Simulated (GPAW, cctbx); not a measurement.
## Bonding in SiO2 as X-rays see it

Question: by how much does bonding change the X-ray structure factors of SiO2, how firmly does DFT give the change, and what does a routine refinement make of it?

The structure was built from the rutile structure type, with a starting volume within about 10 % of a database entry's, and then relaxed; it need not be the stable form. All numbers below are calculated.

### 1. Find the equilibrium geometry

The density hangs on the geometry, so cell and atoms are relaxed first, with the symmetry held. The cutoff is set higher than for the density because stress converges slowly with plane waves.

Settings: GPAW 26.7.0, PBE, 900 eV, 5×4×4 k-points (along the axes of the calculation cell), Fermi–Dirac width 0.05 eV, BFGS to 0.03 eV/Å.

```text
cell
1.0
     0.000000000    0.000000000    2.834593717
     4.294838965    0.000000000    0.000000000
     0.000000000    4.294838965    0.000000000
Si O
2 4
Direct
0.000000000 0.000000000 0.000000000
0.500000000 0.500000000 0.500000000
0.000000000 0.304000000 0.304000000
0.000000000 0.696000000 0.696000000
0.500000000 0.196000000 0.804000000
0.500000000 0.804000000 0.196000000
```

```console
$ OMP_NUM_THREADS=1 mpirun -n 4 gpaw python run.py > gpaw.log
```

```text
BFGS:    0      -46.551599        1.582179
BFGS:    1      -46.615991        1.473577
BFGS:    2      -46.783942        0.789831
BFGS:    3      -46.812042        0.540008
...
BFGS:    7      -46.854138        0.095864
BFGS:    8      -46.855625        0.056500
BFGS:    9      -46.856235        0.027561
cell  2.7032 4.2493 4.2493  90.00 90.00 90.00
volume 48.811 A^3, largest force 0.000 eV/A, largest stress 0.54 GPa
```

After 9 steps the volume has changed by -6.6 % and the energy by -0.305 eV; the largest stress left is 0.54 GPa. It took 46 s on 4 cores of Intel(R) Xeon(R) Platinum 8488C (Sapphire Rapids) (shared host), peak memory 0.9 GiB.

Relaxed structure: P4_2/mnm (no. 136), a = 4.2493 Å, b = 4.2493 Å, c = 2.7032 Å, α = 90.00°, β = 90.00°, γ = 90.00°.

```
atom  mult.       x       y  z
 Si1      2       0       0  0
  O1      4  0.3068  0.3068  0
```

### 2. The all-electron density

X-rays see the whole electron density, so the PAW density is rebuilt with its core regions. Subtracting spherical free atoms from the same code cancels the cores and leaves the deformation density Δρ, the part due to bonding.

Settings: PBE, 550 eV, 7×5×5 k-points (along the axes of the calculation cell), Fermi–Dirac width 0.05 eV; primitive cell of 6 atoms.

```console
$ OMP_NUM_THREADS=1 mpirun -n 4 gpaw python run.py > gpaw.log
```

```text
|iter:   1|       0s |  -50.004977 | +0.06 |       |
|iter:   2|       0s |  -49.002208 | -1.92 | -0.75 |
|iter:   3|       1s |  -45.983300 | -0.97 | -0.80 |
...
|iter:   6|       2s |  -46.073622 | -5.42 | -2.99 |
|iter:   7|       3s |  -46.073637c| -6.65 | -3.45 |
|iter:   8|       3s |  -46.073637c| -8.03c| -4.23c|
```

```text
grid (30, 48, 48)  electrons 60.000  moved by bonding 1.690 e
deformation density beyond 0.5 A of the nuclei: max 0.328, min -0.160 e/A^3
atom        x       y       z   Voronoi charge  moment
Si1    0.0000  0.0000  0.0000      0.424       0.00
Si2    0.5000  0.5000  0.5000      0.425       0.00
O 3    0.0000  0.3068  0.3068     -0.212       0.00
O 4    0.0000  0.6932  0.6932     -0.212       0.00
O 5    0.5000  0.1932  0.8068     -0.212       0.00
O 6    0.5000  0.8068  0.1932     -0.212       0.00
mean inner potential of superposed free atoms 19.507 V
total magnetic moment 0.000 muB
```

Deformation density in a plane through the shortest contact of the Si atom at the origin, in 0.01 e/Å³ (clipped at ±99); x from -1.6 to 3.4 Å, y from 2.4 down to -2.4 Å:

```text
-12  -7   2   1   8  22  12  -8 -15 -11  -7  -7  -8 -11  -9   8
 -6   6  24   .   .   .  13  -2  -9  -9  -7  -8 -10 -14 -13  -2
 -4   6  23   .   .   .   2  -3  -7  -8  -9 -12 -13   .   .   .
 -9  -7   1   9  28  26   5  -5  -6  -6  -7 -10 -12   .   .   .
 12  -2  -7  -2  10   8  -6  -9  -4  -1   2  11   6  -8 -14 -13
  .   9   4 -10  -5   . -11  -4  13   9   .  24  20   0 -11 -10
  .  28  21   0   .   .   .   6  28   .   .   .   5  -1  -7  -8
  .  15   9  -9  -7   . -10  -6   7   7   .  19   7  -3  -6  -7
  0  -1  -6  -9  -2  11   6  -5  -6   2  18  21   3  -7  -6  -4
 -7  -6  -6  -2  12  32  20   5  -1 -10  -6  -2 -12 -10   3   5
 -8  -7  -6  -1   2   .   .  14  19  -2   .   .   .   1  23  22
 -8  -9  -9   3  18   .   .  20  20  -2   .   .   .  -4  15  11
 -8 -13 -14  -1  19  18   4   2   0 -10 -10   0  -3  -9  -4   3
```

Atoms in or within 0.15 Å of the plane: Si (2.0, -1.8), Si (0.0, 0.0), Si (3.0, 1.4), O (1.8, 0.0), O (-0.3, 1.8), O (0.3, -1.8) Å. Dots mark points within about 0.45 Å of a nucleus; large values next to them are atomic features.

O gains most (-0.21 e) and Si loses most (+0.42 e), as electronegativity suggests. Such charges fall far short of formal ones, since overlapping free atoms already put density on their neighbours. Along the shortest contact from the Si atom at the map's origin, Si–O at 1.78 Å, Δρ is +0.18 e/Å³ at the midpoint and highest, +0.33, 1.18 Å from Si (points within 0.5 Å of a nucleus left out): the build-up leans to one atom, as in a polar bond or on the flank of an anion. At the midpoints of other shortest contacts it is -0.07 (O–O, 2.32 Å) and -0.07 (Si–Si, 2.70 Å) e/Å³. Point values carry grid noise of about 0.01 e/Å³. The run needed 8 iterations, 8.5 s.

### 3. Structure factors

The Fourier components of Δρ, added to those of the free atoms, give the static X-ray structure factors; the Mott–Bethe relation turns them into the Fourier components V of the potential that fast electrons feel.

```text
static structure factors of the conventional cell: F in electrons, V (Mott-Bethe) in volts
   h  k  l      d  |F| table  |F| free   |F| DFT   change   |V| free  |V| DFT  change %
   1  1  0  3.0047    23.773    23.808    23.760   -0.048     6.863    6.904      0.6
   1  0  1  2.2808    11.261    11.332    10.818   -0.514     2.683    2.934      9.4
   2  0  0  2.1247     2.911     3.015     2.270   -0.745     0.335    0.651     94.1
   1  1  1  2.0096    16.952    16.860    17.814    0.954     4.261    3.900     -8.5
   2  1  0  1.9003    11.306    11.252    11.888    0.636     2.840    2.624     -7.6
   2  1  1  1.5546    20.013    19.982    20.121    0.139     3.737    3.706     -0.8
   2  2  0  1.5024    24.166    24.130    24.217    0.088     4.697    4.679     -0.4
   0  0  2  1.3516    28.127    28.106    28.176    0.070     5.471    5.459     -0.2
   3  1  0  1.3437    10.956    10.914    10.775   -0.139     1.235    1.258      1.9
   2  2  1  1.3132     5.447     5.456     5.555    0.099     1.336    1.320     -1.2
   3  0  1  1.2546    25.029    25.017    24.991   -0.026     4.591    4.595      0.1
   1  1  2  1.2326    15.740    15.704    15.597   -0.107     2.311    2.326      0.7
   3  1  1  1.2033     5.177     5.195     5.172   -0.023     1.250    1.253      0.3
   3  2  0  1.1785     3.531     3.545     3.362   -0.183     0.849    0.872      2.8
```

The largest X-ray change is +0.95 e on 111, 5.7 % of |F|. For electrons V goes as (Z − F)/g², so a change of F counts against Z − F, which is small at low angle and wherever the atoms' terms cancel: |V| of 200 moves by +94.1 % (0.34 to 0.65 V) against -24.7 % in |F|. The tabulated Hartree–Fock atoms differ from the free DFT atoms by up to 0.10 e, so the choice of reference atom matters too.

### 4. Convergence

Cutoff and k-mesh: one is changed at a time, to find what the result needs.

```csv
run,ΔF 111 (e),ΔF 200 (e),ΔF 210 (e),q(O) (e),moved (e),time
550 eV 7×5×5,+0.954,-0.745,+0.636,-0.212,1.690,8.5 s
250 eV 7×5×5,+0.369,-0.239,+0.219,-0.167,2.539,5.1 s
350 eV 7×5×5,+0.816,-0.623,+0.539,-0.199,1.786,5.8 s
750 eV 7×5×5,+0.959,-0.749,+0.640,-0.213,1.691,10 s
550 eV 3×2×2,+0.964,-0.746,+0.637,-0.214,1.701,5.6 s
550 eV 5×3×3,+0.954,-0.745,+0.636,-0.212,1.691,6.1 s
150 eV 7×5×5 (unsound),-1.090,+1.036,-0.793,-0.128,4.339,4.4 s
```

Within 0.02 e of the base on all three: 550 eV 3×2×2, 550 eV 5×3×3 and 750 eV 7×5×5. The largest error, 0.585 e, comes with 250 eV 7×5×5. The moved charge is off by up to 50 % among these runs. The run marked unsound (cutoff far too low) misses ΔF(111) by 2.044 e. Times are from shared hosts.

### 5. Refining ordinary atoms against data with bonding

Routine crystallography fits spherical atoms. To see the bias, intensities are simulated from tabulated atoms plus the DFT change ΔF, so that bonding alone can misfit (2998 reflections of the full sphere, merged to the counts below, to 0.4 Å, 1.5 % proportional noise plus counting noise, assumed isotropic U as listed, Δρ smeared by the mean U) and refined with cctbx over different ranges.

| range | data | R1 | GooF | U Si1 (true 0.0093) | U O1 (true 0.0107) | largest shift (Å) | Δρ max, min (e/Å³) |
| --- | --- | --- | --- | --- | --- | --- | --- |
| all data | 246 | 0.0114 | 3.21 | 0.0093 | 0.0107 | 0.0004 | 0.47, -0.18 |
| low resolution, d > 0.84 | 30 | 0.0180 | 8.74 | 0.0087 | 0.0100 | 0.0018 | 0.28, -0.16 |
| high order, d < 0.75 | 202 | 0.0083 | 1.27 | 0.0093 | 0.0106 | 0.0001 | 0.20, -0.13 |
| occupancies free, d > 0.7 | 52 | 0.0111 | 5.15 | 0.0090 | 0.0119 | 0.0001 | 0.18, -0.16 |

With all data GooF is 3.21, so the misfit of spherical atoms stands above the noise; the top residual peak lies 0.00 Å from O and 1.78 Å from Si, on the atom. No U is off by more than 3 s.u. at low resolution. With Si1 held at 1 and the scale free, the other occupancies refine to O1 1.041(0.008), on sites that are all full: they absorb part of the misfit, and only ratios to the fixed site mean anything.

### 6. Answer

Bonding moves 1.69 e in the primitive cell of SiO2 and changes the structure factors of the conventional cell in the table above by at most 0.95 e (111, 5.7 %), and among reflections above 2 % of the strongest by up to 24.7 % (200). The shortest bond, Si–O, has Δρ = +0.18 e/Å³ at its midpoint, on a slope that rises towards one atom. Within 0.02 e of the base on all three: 550 eV 3×2×2, 550 eV 5×3×3 and 750 eV 7×5×5. The largest error, 0.585 e, comes with 250 eV 7×5×5. The moved charge is off by up to 50 % among these runs. With all data GooF is 3.21, so the misfit of spherical atoms stands above the noise. Limits: static density, frozen cores, no spin–orbit coupling.

[Outputs are excerpts: Python notices, other lines and further rows are left out; steps that failed or that the build refused (PBEsol, TPSS) are not shown.]

[Logs are printed without paths, hosts, clocks, repeated set-up lines and the standing remarks that a program may print on its own settings, such as how far it seeks lower states.]
